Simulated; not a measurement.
# H6PbCBr3N (CH3NH3PbBr3): band gap by G0W0 on PBEsol, part 2 of 2

How far does one-shot GW move the PBEsol gap of H6PbCBr3N (CH3NH3PbBr3)?

PBEsol, then G0W0 on it, plane waves, PAW. Known limits of the many-body steps: finite bands, screening cutoff and k mesh; no spin-orbit coupling in G0W0.

So far. Step 2 (The PBEsol band structure): Over mesh and path the gap is 1.995 eV, from k = (0.500, 0.500, 0.500) to k = (0.500, 0.500, 0.450). The least direct gap found is 2.003 eV, at k = (0.500, 0.500, 0.500). On the 4×4×4 mesh alone the same run gives 2.003 eV, so that mesh misses an edge of PBEsol: 2.003 − 1.995 = +0.008 eV.

The structure was built from a prototype and need not be the compound's stable phase.

### Step 3. The quasiparticle correction

G0W0 replaces the xc potential by a self-energy built once from the orbitals of the start. Levels are corrected in the window of bands that the input names, at points of the mesh.

This step: G0W0 on PBEsol, plane waves, PAW.

input.yaml

```yaml
crystal:
  lattice:
    - [5.8217007782, 0.0333224089, 0.001878272]
    - [0.0333224089, 5.9397387748, -0.0024448972]
    - [0.001878272, -0.0024448972, 5.7563862504]
  atoms:
    - { symbol: C, position: [0.904754525, 0.9537580978, 0.9997996185] }
    - { symbol: "N", position: [0.1328530087, 0.0600692973, 0.0002298244] }
    - { symbol: H, position: [0.9287482693, 0.7701697465, 0.9989957668] }
    - { symbol: H, position: [0.2283001502, 1.0147136115, 0.8531324717] }
    - { symbol: H, position: [0.8109783471, 0.0069867529, 0.8432958432] }
    - { symbol: H, position: [0.1238728213, 0.2349113359, 0.0009987833] }
    - { symbol: H, position: [0.8107593714, 0.0059563642, 0.1567481887] }
    - { symbol: H, position: [0.228161022, 1.0138165528, 0.1468863364] }
    - { symbol: Pb, position: [0.4850996231, 0.4903567489, 0.4999852211] }
    - { symbol: Br, position: [0.4195502469, 0.5449258427, 4.9489e-06] }
    - { symbol: Br, position: [0.4408554398, -0.0133764983, 0.4997478357] }
    - { symbol: Br, position: [-0.0240141387, 0.4169056427, 0.4998727218] }
kpoints:
  mp_grid: { grid: [4, 4, 4] }
hamiltonian:
  xc: pbesol
scf:
  occupations: { method: fixed }
gw:
  n_empty_bands: 830
  ecut_chi: 150.0
  qp_bands: [v4, c4]
  qp_kpoints: band_edges
  screening: { model: contour_deformation }
```

Started as:

```console
$ dft run input.yaml --threads 3 --pin off --max-ram 92160MiB --backend cuda --events-out ev --progress --plain --runs-dir out --devices 1 --max-vram 13GiB  # rebuilt from the run's record
```

Numbers of over 12 decimals in the logs are rounded to 6 here.

The log of the run:

```text
GPUs: using 1 of 1 available (devices: 1).
[...]
GPU FFT provider: cuFFT
GPU libraries: cuBLAS 13.8.2, cuFFT 12.4.0, cuSOLVER 12.3.4
Crystal: 12 atoms, lattice volume = 199.046 Å³
Basis set: ecut = 420 eV, 3881 PW (Γ)
Bands: 37, of which v1, the nominal top of the filled ones, is band 25 counted from 1 (24 counted from 0)
Symmetry: 1 space group operations
[...]
k-points: 36 of 64 (time reversal used)
[...]
GPU buffer pool allocated for 64000 grid points (all kernels)
[...]
SCF iter   1: F=—  HF=-20689.632480 eV  |F-HF|=—  |Δ(HF+E_count)|=         —  Δρ=3.51e-3  dr2=1.80e-2  ethr=1.77e-3  ⟨swp⟩=5.0  Hψ=5197  notcnv=0  defer=348
[...]
SCF iter   7: F=-20689.632378 eV  HF=-20689.632378 eV  |F-HF|=3.46e-8  |Δ(HF+E_count)|=   9.70e-7  Δρ=3.86e-6  dr2=3.84e-8  ethr=2.00e-10  ⟨swp⟩=13.9  Hψ=8258  notcnv=0
SCF 1 converged in 7 iterations: F = -20689.632378 eV  dr2 = 3.84e-8
[...]
NSCF: frozen V_eff on 36 k-points
the band table was solved once the SCF had ended and its energy, with any forces and stress, was formed, with the checks that follow a solve (5884 applications of the Hamiltonian). They found nothing against the state; the energy, forces and stress were not computed again (output.eigenvalues in the input reference)
[...]
G₀W₀ screening: q 1/36
[... further progress lines ...]
SCF converged after 7 iterations
Free energy (F): -20689.632378 eV
[...]
Internal energy: -20689.632378 eV  (E = F + TS)
E sigma→0 (E₀):  -20689.632378 eV
Fermi energy:    2.719716 eV
[...]
--- Band table (eV; the first three rows and the last of 36) ---
  k-point 0: bands = [... 21 lower, 0.8959, 0.9607, 1.1636, 1.2544, 6.4981, 7.5793, 7.7715, 8.0262, ... 8 higher]
  k-point 1: bands = [... 21 lower, 0.8714, 0.9761, 1.1842, 1.3025, 6.8280, 7.1343, 7.5493, 8.1341, ... 8 higher]
  k-point 2: bands = [... 21 lower, 0.9658, 1.1005, 1.1953, 1.7076, 5.7505, 7.4186, 8.0511, 8.0652, ... 8 higher]
  k-point 35: bands = [... 21 lower, 1.0960, 1.4429, 1.4446, 2.7197, 4.7228, 4.7575, 5.0398, 7.8733, ... 8 higher]
--- G₀W₀: contour deformation, 6 samples at zero and on the imaginary axis and 2 off it, 64 q-points, 830 empty bands' worth ---
  eigenvalues of the whole cell's RPA ε∞ on this k-mesh (on a slab, of 1 + 4πα/V) = 4.8620, 4.9366, 5.1013; static W/v taken at q = 0 is 0.201326
  gw.qp_kpoints: band_edges: 20 of 36 stored k-points solved, in 1 pass; an edge of the gap read off the rows below is read off those points alone
    valence top: of the k-points left out ik 27 came nearest to being solved in a further pass, in band 25 (counted from 1, as in the quasiparticle table): it holds the edge there only if its correction is more favourable than any solved in that band by at least 0.724 eV; those differ by 0.453 eV
    conduction bottom: of the k-points left out ik 7 came nearest to being solved in a further pass, in band 26 (counted from 1, as in the quasiparticle table): it holds the edge there only if its correction is more favourable than any solved in that band by at least 0.641 eV; those differ by 0.110 eV
    ik  band        ε_KS         Σx   Σc(E_QP)       V_xc       Z   E_QP_lin       E_QP  E_QP is
     0    22      0.8959   -19.1982     2.5916   -15.4115  0.7421    -0.3438    -0.2991  root
     0    23      0.9607   -19.1338     2.5714   -15.3771  0.7408    -0.2692    -0.2247  root
     0    24      1.1636   -19.1096     2.6234   -15.2868  0.7379    -0.0828    -0.0358  root
     0    25      1.2544   -19.1442     2.6078   -15.3450  0.7376     0.0160     0.0630  root
     0    26      6.4981    -4.7138    -3.5617    -8.7622  0.8158     6.9888     6.9848  root
     0    27      7.5793    -6.0934    -3.8355   -10.3229  0.7814     7.9776     7.9733  root
     0    28      7.7715    -6.8502    -3.9984   -11.3059  0.7721     8.2352     8.2288  root
     0    29      8.0262    -5.7041    -3.8466   -10.0034  0.7840     8.4845     8.4789  root
     2    22      0.9658   -19.4165     2.5867   -15.6145  0.7455    -0.2939    -0.2495  root
     2    23      1.1005   -18.9811     2.5997   -15.1588  0.7418    -0.1700    -0.1222  root
     2    24      1.1953   -19.0953     2.6173   -15.2829  0.7374    -0.0477     0.0002  root
     2    25      1.7076   -19.4942     1.5646   -17.0122  0.7592     0.7703     0.7902  root
     2    26      5.7505    -9.5614    -3.6000   -13.6416  0.7814     6.2353     6.2307  root
     2    27      7.4186    -7.8806    -3.9972   -12.3175  0.7645     7.8643     7.8583  root
     2    28      8.0511    -5.8836    -3.8786   -10.2267  0.7842     8.5215     8.5157  root
     2    29      8.0652    -4.9609    -3.7661    -9.2745  0.8047     8.6188     8.6127  root
     8    22      0.8447   -19.0086     2.5993   -15.2258  0.7385    -0.3850    -0.3388  root
     8    23      0.9012   -19.1663     2.4959   -15.4876  0.7462    -0.3234    -0.2815  root
     8    24      1.1874   -19.1346     2.5681   -15.3705  0.7408    -0.0542    -0.0086  root
     8    25      1.7946   -19.1626     1.5393   -16.6768  0.7614     0.8272     0.8481  root
     8    26      5.1301    -9.1880    -3.4426   -13.0608  0.7868     5.5637     5.5603  root
     8    27      6.7029    -9.2272    -3.8290   -13.5231  0.7680     7.1746     7.1698  root
     8    28      7.6339    -6.1110    -3.8800   -10.5381  0.7889     8.1882     8.1810  root
     8    29      8.1089    -6.4943    -4.0416   -11.1576  0.7827     8.7395     8.7307  root
     9    22      0.8268   -18.4498     2.5925   -14.6618  0.7386    -0.4177    -0.3686  root
     9    23      1.0848   -19.0638     2.4928   -15.4144  0.7407    -0.1155    -0.0718  root
     9    24      1.2075   -19.4808     2.5114   -15.7526  0.7478    -0.0522    -0.0093  root
     9    25      2.1421   -18.9213     1.0704   -17.0234  0.7693     1.3009     1.3146  root
     9    26      5.0559    -9.1845    -3.4092   -13.0084  0.7879     5.4736     5.4705  root
     9    27      5.2821    -9.0225    -3.4649   -12.9302  0.7882     5.7285     5.7249  root
     9    28      7.8124    -8.9504    -4.1615   -13.5672  0.7466     8.2745     8.2677  root
     9    29      8.2792    -5.7275    -4.0311   -10.4936  0.8002     9.0250     9.0141  root
    10    22      0.9012   -19.1960     2.6155   -15.3722  0.7418    -0.3530    -0.3071  root
    10    23      1.0719   -18.9596     2.6593   -15.0897  0.7367    -0.1882    -0.1388  root
    10    24      1.0797   -19.0859     2.4287   -15.5259  0.7419    -0.0917    -0.0516  root
    10    25      1.3155   -19.1107     2.3865   -15.5776  0.7431     0.1278     0.1689  root
    10    26      6.6609    -6.5530    -3.6984   -10.7658  0.7980     7.1807     7.1753  root
    10    27      7.1624    -8.1471    -3.8993   -12.5616  0.7743     7.6841     7.6776  root
    10    28      7.6492    -7.2226    -4.0038   -11.6802  0.7695     8.1092     8.1028  root
    10    29      7.8372    -6.4109    -3.9016   -10.7429  0.7778     8.2729     8.2677  root
[...]
34    26      4.9035    -8.8848    -3.3632   -12.6566  0.7913     5.3149     5.3121  root
    34    27      4.9879    -8.7652    -3.3771   -12.5607  0.7917     5.4093     5.4063  root
    34    28      6.4883    -8.9944    -3.7398   -13.1791  0.7728     6.9374     6.9332  root
    34    29      8.0627    -4.7790    -3.8478    -9.2444  0.8055     8.6875     8.6803  root
    35    22      1.0960   -19.4067     2.5083   -15.6931  0.7474    -0.1514    -0.1092  root
    35    23      1.4429   -19.4283     2.5176   -15.7157  0.7436     0.2048     0.2480  root
    35    24      1.4446   -19.4141     2.5289   -15.6800  0.7436     0.1957     0.2394  root
    35    25      2.7197   -18.5549     0.6451   -17.1714  0.7756     1.9719     1.9814  root
    35    26      4.7228    -8.6783    -3.3530   -12.4359  0.7929     5.1301     5.1274  root
    35    27      4.7575    -8.3250    -3.3757   -12.1269  0.7954     5.1866     5.1837  root
    35    28      5.0398    -8.8201    -3.3529   -12.5762  0.7925     5.4458     5.4430  root
    35    29      7.8733    -4.6225    -3.7914    -9.0268  0.8095     8.4930     8.4861  root
```

Elapsed: 3.7 min, on 1 × NVIDIA H100 80GB HBM3 (shared by 6 runs) with 3 threads of AMD EPYC 7R13 (Zen 3), shared host; peak memory 7 GiB.

Numbers from this step:

| Quantity | Value |
| --- | --- |
| bands summed | 855 |
| RPA ε∞ on this mesh (eigenvalues) | 4.862, 4.937, 5.101 |
| plane waves in the screening matrix | 821 |
| q-points in the mesh | 64 |
| G0W0 gap over the corrected points | 3.146 eV |
| k of the valence top | -0.5, -0.5, -0.5 |
| k of the conduction bottom | -0.5, -0.5, -0.5 |
| starting gap on the mesh | 2.003 eV |
| Z at the valence top | 0.7756 |
| Z at the conduction bottom | 0.7929 |
| least direct G0W0 gap over the corrected points | 3.146 eV |

Over 20 of 36 irreducible mesh points the G0W0 gap is 3.146 eV, direct, at k = (-0.500, -0.500, -0.500). The PBEsol gap of this run on the mesh is 2.003 eV. The two states that bound the G0W0 gap lie that far apart at the start, so the correction of the gap is 3.146 − 2.003 = +1.143 eV.

Labels follow the order of the start: v1 is the top filled band, c1 the lowest empty one; levels that stay degenerate share a row, the window can cut a multiplet, doubted levels are not marked in this list, bands outside the window were not corrected, and the list may be a part of the corrected levels. The levels before and after the correction (eV, zero at the valence-band top of each column):

```tsv
	conduction bottom	valence top
Kohn-Sham	2.00	0.00
G0W0	3.15	0.00
```

```tsv
	level	occupation	energy (eV)
Kohn-Sham	(-0.5 -0.5 -0.5) v4	2	-1.624
Kohn-Sham	(-0.5 -0.5 -0.5) v3	2	-1.277
Kohn-Sham	(-0.5 -0.5 -0.5) v2	2	-1.275
Kohn-Sham	(-0.5 -0.5 -0.5) v1	2	0.000
Kohn-Sham	(-0.5 -0.5 -0.5) c1	0	2.003
Kohn-Sham	(-0.5 -0.5 -0.5) c2	0	2.038
Kohn-Sham	(-0.5 -0.5 -0.5) c3	0	2.320
Kohn-Sham	(-0.5 -0.5 -0.5) c4	0	5.154
G0W0	(-0.5 -0.5 -0.5) v4	2	-2.091
G0W0	(-0.5 -0.5 -0.5) v3	2	-1.733
G0W0	(-0.5 -0.5 -0.5) v2	2	-1.742
G0W0	(-0.5 -0.5 -0.5) v1	2	0.000
G0W0	(-0.5 -0.5 -0.5) c1	0	3.146
G0W0	(-0.5 -0.5 -0.5) c2	0	3.202
G0W0	(-0.5 -0.5 -0.5) c3	0	3.462
G0W0	(-0.5 -0.5 -0.5) c4	0	6.505
```

The parts of the quasiparticle energy for the two states that bound the G0W0 gap, in eV on the run's own scale (QP = start + Σx + Σc − Vxc, with Σc at the quasiparticle energy):

```tsv
edge	k	band	start	Σx	Σc	Vxc	Z	QP
valence top	(-0.500, -0.500, -0.500)	25	2.720	−18.555	0.645	−17.171	0.776	1.981
conduction bottom	(-0.500, -0.500, -0.500)	26	4.723	−8.678	−3.353	−12.436	0.793	5.127
```

### Step 4. Spin-orbit coupling

This run has two-component orbitals with spin-orbit coupling.

This step: DFT, PBEsol with spin-orbit coupling, plane waves, PAW.

Changes to input.yaml since step 3:

```diff
@@ -20,2 +20,10 @@
   mp_grid: { grid: [4, 4, 4] }
+  band_path:
+    path:
+      - [0.0, 0.0, 0.0]
+      - [0.5, 0.0, 0.0]
+      - [0.5, 0.5, 0.0]
+      - [0.5, 0.5, 0.5]
+      - [0.5, 0.5, 0.45]
+    npoints: 1
 hamiltonian:
@@ -24,7 +32,11 @@
   occupations: { method: fixed }
-gw:
-  n_empty_bands: 830
-  ecut_chi: 150.0
-  qp_bands: [v4, c4]
-  qp_kpoints: band_edges
-  screening: { model: contour_deformation }
+  n_extra_bands: 16
+magnetization:
+  noncollinear: true
+  spin_orbit: true
+output:
+  eigenvalues: true
+  write_density: true
+  write_potential: true
+  elf: true
+  volumetric_format: npy
```

The log of the run:

```text
[...]
GPUs: using 1 of 1 available (devices: 1).
[...]
non-collinear run that drives no moment, with spin-orbit: no starting moment large enough to seed its density (crystal.atoms[].spin), no starting occupations that ask for one, no magnetisation constraint and no magnetic field, so the semilocal B_xc is pinned to zero
[...]
GPU FFT provider: cuFFT
GPU libraries: cuBLAS 13.8.2, cuFFT 12.4.0, cuSOLVER 12.3.4
Crystal: 12 atoms, lattice volume = 199.046 Å³
Basis set: ecut = 420 eV, 3881 PW (Γ)
Bands: 66, of which v1, the nominal top of the filled ones, is band 50 counted from 1 (49 counted from 0)
Symmetry: 1 space group operations + 1 with time reversal
[...]
k-points: 36 of 64 (time reversal used)
Projection manifold: j_resolved (fully-relativistic pseudo-atomic orbitals)
[...]
GPU buffer pool allocated for 64000 grid points (all kernels)
[...]
SCF iter   1: F=—  HF=-20730.690418 eV  |F-HF|=—  |Δ(HF+E_count)|=         —  Δρ=6.39e-2  dr2=7.66e0  dr2_m=0.00e0 (ungated)  ethr=3.10e-3  |M|=0.00e0 ∫|m|=0.00e0 μB  |m|>n=0.0e0 m-floor=0.0e0 τ_xc=0.0e0  β_m=0.30  ⟨swp⟩=5.6  Hψ=10324  notcnv=0  defer=417
[...]
spin=Noncollinear: Resta preconditioning applied to the charge; magnetization (m_x, m_y, m_z) channels mix plain (no charge-response kernel on spin).
SCF iter   2: F=—  HF=-20729.160566 eV  |F-HF|=—  |Δ(HF+E_count)|=    1.53e0  Δρ=4.18e-2  dr2=3.02e0  dr2_m=0.00e0 (ungated)  ethr=3.10e-3  |M|=0.00e0 ∫|m|=0.00e0 μB  |m|>n=0.0e0 m-floor=0.0e0 τ_xc=0.0e0  β_m=0.54  ⟨swp⟩=2.3  Hψ=4162  notcnv=0  defer=424
[...]
SCF iter   9: F=-20728.252518 eV  HF=-20728.252518 eV  |F-HF|=4.41e-8  |Δ(HF+E_count)|=   1.25e-6  Δρ=4.62e-6  dr2=6.59e-8  dr2_m=0.00e0 (ungated)  ethr=2.00e-10  |M|=0.00e0 ∫|m|=0.00e0 μB  |m|>n=0.0e0 m-floor=0.0e0 τ_xc=0.0e0  ⟨swp⟩=19.2  Hψ=15091  notcnv=0
SCF 1 converged in 9 iterations: F = -20728.252518 eV  dr2 = 6.59e-8
[...]
SCF converged after 9 iterations
Magnetization: |M| = 0.0000 μB,  M = (+0.0000, +0.0000, +0.0000) μB
Absolute magnetization: 0.0000 μB (∫|m|)
  site 0: m = (+0.0000, +0.0000, +0.0000) μB, |m| = 0.0000 μB  (R = 0.45 Å)
  site 1: m = (+0.0000, +0.0000, +0.0000) μB, |m| = 0.0000 μB  (R = 0.43 Å)
  site 2: m = (+0.0000, +0.0000, +0.0000) μB, |m| = 0.0000 μB  (R = 0.45 Å)
  site 3: m = (+0.0000, +0.0000, +0.0000) μB, |m| = 0.0000 μB  (R = 0.43 Å)
  site 4: m = (+0.0000, +0.0000, +0.0000) μB, |m| = 0.0000 μB  (R = 0.45 Å)
  site 5: m = (+0.0000, +0.0000, +0.0000) μB, |m| = 0.0000 μB  (R = 0.43 Å)
  site 6: m = (+0.0000, +0.0000, +0.0000) μB, |m| = 0.0000 μB  (R = 0.45 Å)
  site 7: m = (+0.0000, +0.0000, +0.0000) μB, |m| = 0.0000 μB  (R = 0.43 Å)
  site 8: m = (+0.0000, +0.0000, +0.0000) μB, |m| = 0.0000 μB  (R = 1.19 Å)
  site 9: m = (+0.0000, +0.0000, +0.0000) μB, |m| = 0.0000 μB  (R = 1.05 Å)
  site 10: m = (+0.0000, +0.0000, +0.0000) μB, |m| = 0.0000 μB  (R = 0.98 Å)
  site 11: m = (+0.0000, +0.0000, +0.0000) μB, |m| = 0.0000 μB  (R = 1.19 Å)
Free energy (F): -20728.252518 eV
[...]
Internal energy: -20728.252518 eV  (E = F + TS)
E sigma→0 (E₀):  -20728.252518 eV
Fermi energy:    2.747143 eV
[...]
--- Band table (eV; the first three rows and the last of 36) ---
  k-point 0: bands = [... 46 lower, 1.1592, 1.1592, 1.3436, 1.3436, 6.4725, 6.4725, 7.0024, 7.0024, ... 12 higher]
  k-point 1: bands = [... 46 lower, 1.1102, 1.2558, 1.3049, 1.4192, 6.2219, 6.5993, 6.9644, 7.1126, ... 12 higher]
  k-point 2: bands = [... 46 lower, 1.2482, 1.2482, 1.7482, 1.7482, 5.4073, 5.4073, 7.3978, 7.3978, ... 12 higher]
  k-point 35: bands = [... 46 lower, 1.5335, 1.5335, 2.7471, 2.7471, 3.7498, 3.7498, 5.2044, 5.2044, ... 12 higher]
```

Run time: 8.9 s. Hardware: 1 × NVIDIA H100 80GB HBM3 (shared by 6 runs) with 3 threads; peak memory 1.3 GiB; 11 s of CPU time.

Numbers from this step:

```
gap                  : 0.8787 eV
valence top at       : k = (0.500, 0.500, 0.450)
conduction bottom at : k = (0.500, 0.500, 0.450)
least direct gap     : 0.8787 eV
```

Over mesh and listed points the gap is 0.879 eV, direct, at k = (0.500, 0.500, 0.450). On the 4×4×4 mesh alone the same run gives 1.003 eV, so that mesh misses an edge of PBEsol+SOC: 1.003 − 0.879 = +0.124 eV. PBEsol+SOC against PBEsol: 0.879 − 1.995 = −1.116 eV. Mesh, set of files and cutoff are the same, but the valence top lies at another k point, so this need not be the shift of one pair of states. The spin-orbit run sees mesh and listed points alone, so its gap is an upper bound: the coupling can move an edge off these points, the more so as this crystal has no centre of inversion, and the change over the zone, its sign included where it is small, is not known.

### Step 5. The runs together

Each gap is the least one over the points named; times are wall times on shared hosts, not benchmarks. A G0W0 time includes the run's own self-consistent start. Runs with listed points see these and the mesh alone, so an edge that moves elsewhere is missed. Symmetry makes (0.500, 0.500, 0.500) and (-0.500, -0.500, -0.500) one point.

```tsv
level	mesh	files, cutoff	bands summed, screening	points	gap (eV)	valence top	conduction bottom	least direct gap (eV)	time
PBEsol	4×4×4	soft_2 PAW, 420 eV	-	mesh and path	1.995	(0.500, 0.500, 0.500)	(0.500, 0.500, 0.450)	2.003	15 s
PBEsol+SOC	4×4×4	soft_2 PAW, 420 eV	-	mesh and listed points	0.879	(0.500, 0.500, 0.450)	(0.500, 0.500, 0.450)	0.879	8.9 s
G0W0@PBEsol	4×4×4	soft_2 PAW, 420 eV	855, 150 eV	20 of 36 irreducible mesh points	3.146	(-0.500, -0.500, -0.500)	(-0.500, -0.500, -0.500)	3.146	3.7 min
```

### Step 6. What came out

- PBEsol gap over mesh and path: 1.995 eV, from k = (0.500, 0.500, 0.500) to k = (0.500, 0.500, 0.450)
- G0W0@PBEsol gap over 20 of 36 irreducible mesh points: 3.146 eV, direct, at k = (-0.500, -0.500, -0.500)
- PBEsol+SOC gap over mesh and listed points: 0.879 eV
- GW settings: 4×4×4 mesh, 830 empty bands, screening to 150 eV
- known limits: finite bands, screening cutoff and k mesh; no spin-orbit coupling in G0W0

Over 20 of 36 irreducible mesh points the G0W0 gap is 3.146 eV, direct, at k = (-0.500, -0.500, -0.500). The PBEsol gap of this run on the mesh is 2.003 eV. The two states that bound the G0W0 gap lie that far apart at the start, so the correction of the gap is 3.146 − 2.003 = +1.143 eV. The valence state moves by 1.981 − 2.720 = −0.739 eV and the conduction state by 5.127 − 4.723 = +0.404 eV, on the run's own scale; how far single levels stand from their limit in bands is not shown. Over mesh and path, PBEsol puts the conduction bottom at k = (0.500, 0.500, 0.450), where no G0W0 correction was computed. The G0W0 gap over the whole zone is therefore not known from this run; at its settings it can only be equal to or under the 3.146 eV found, and no correction is carried over from another point. For the start itself the gap is 1.995 eV over mesh and path and 2.003 eV on the mesh of the G0W0 run. No second run with other bands and screening cutoff is shown, so the distance to the basis limit is not known. PBEsol+SOC against PBEsol: 0.879 − 1.995 = −1.116 eV. Mesh, set of files and cutoff are the same, but the valence top lies at another k point, so this need not be the shift of one pair of states. The spin-orbit run sees mesh and listed points alone, so its gap is an upper bound: the coupling can move an edge off these points, the more so as this crystal has no centre of inversion, and the change over the zone, its sign included where it is small, is not known. What spin-orbit coupling does to the G0W0 levels was not computed, so no sum with the G0W0 gap is formed. The G0W0 runs are scalar-relativistic. No pair of G0W0 runs that differ in the mesh alone is shown (4×4×4 is a supercell whose nearest images lie 23 Å apart), so the error from the mesh is not known here. G0W0 is shown with one set of atomic data (soft_2 PAW), so the error from the files is not known here.

[Paths, hosts, dates, memory and timing lines, banners, echoed tables and standing remarks are left out of the program output.]

[Logs are printed without paths, hosts, clocks, repeated set-up lines and the standing remarks that a program may print on its own settings, such as how far it seeks lower states.]

[Runs of the session that timed out or met a known fault of the program may be left out.]

[Cells called generated may have been cut or substituted from an entry of the Crystallography Open Database or the Materials Project.]

[Hosts, paths, dates, database ids (printed as entryN), source tags and the programs' standing remarks are cut or masked in the printed files.]

[Where an RPA ε∞ is given, it is that of the G0W0 mesh and is not shown converged in it. Names of k-points follow the symmetry that the program found, which can be lower than the space group named. Band edges on a path are those of the sampled points; other points can move an edge, and change direct to indirect where valleys lie close.]

[Hybrid gaps are those of their k-mesh and are not shown converged in it.]
